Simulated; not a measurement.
Computed results, one entry a study.

### Al-Os-Al stack of (100) layers: lattice stability ahead of a resistivity run

The cell holds 3 atoms: 2 Al and 1 Os. Its edges and angles: a = 2.950 Å, b = 2.950 Å, c = 31.464 Å, α = 90.0°, β = 90.0°, γ = 90.0°. Vacuum lies along c.

```xyz
3
Lattice="2.9499 0.0000 0.0000 0.0000 2.9499 0.0000 0.0000 0.0000 31.4635" Properties=species:S:1:pos:R:3
Al    0.0000    0.0000    6.0095
Os    1.4749    1.4749    7.4159
Al    0.0000    0.0000    8.8223
```

* method: DFT LDA, scalar-relativistic, plane waves, PAW
* program: unnamed code
* settings of one run: cutoff 420 eV, 8×8×1 k-mesh, Methfessel-Paxton occupations, smearing width 0.2 eV, 2×2×1 q-mesh
* cost: 7 runs, 85 s in all on 8 threads of Arm Neoverse V2, shared host (the runs of this entry)
* notes: Values taken over the cell’s volume include its vacuum. The program’s warnings: eigensolver not converged, symmetry narrowed by fft grid and vibrations at or below zero. No spin–orbit coupling, which matters for Os. The structure is a hand-built model. The structure was built by hand as an ordered model, and its stability against other phases was not tested.
* phonon run of the rows without a label of their own: LDA, q 2×2×1, k 8×8×1
* softest mode on the q mesh: -102 cm⁻¹ at q = (0.5, 0.5, 0)
* highest frequency, solved or plainly interpolated: 363 cm⁻¹

The lattice is dynamically unstable at this level: a mode at q = (0.5, 0.5, 0) is imaginary, 102i cm⁻¹, so no harmonic coupling constant or resistivity is defined for this structure. These meshes are coarse, and single modes of a metal can move by tens of cm⁻¹ with the k mesh. Spin–orbit coupling, left out here, matters for Os.

[Logs are printed without paths, hosts, clocks, repeated set-up lines and the standing remarks that a program may print on its own settings, such as how far it seeks lower states.]

[Hosts, paths, dates, database ids (printed as entryN), source tags and the programs' standing remarks are cut or masked in the printed files.]
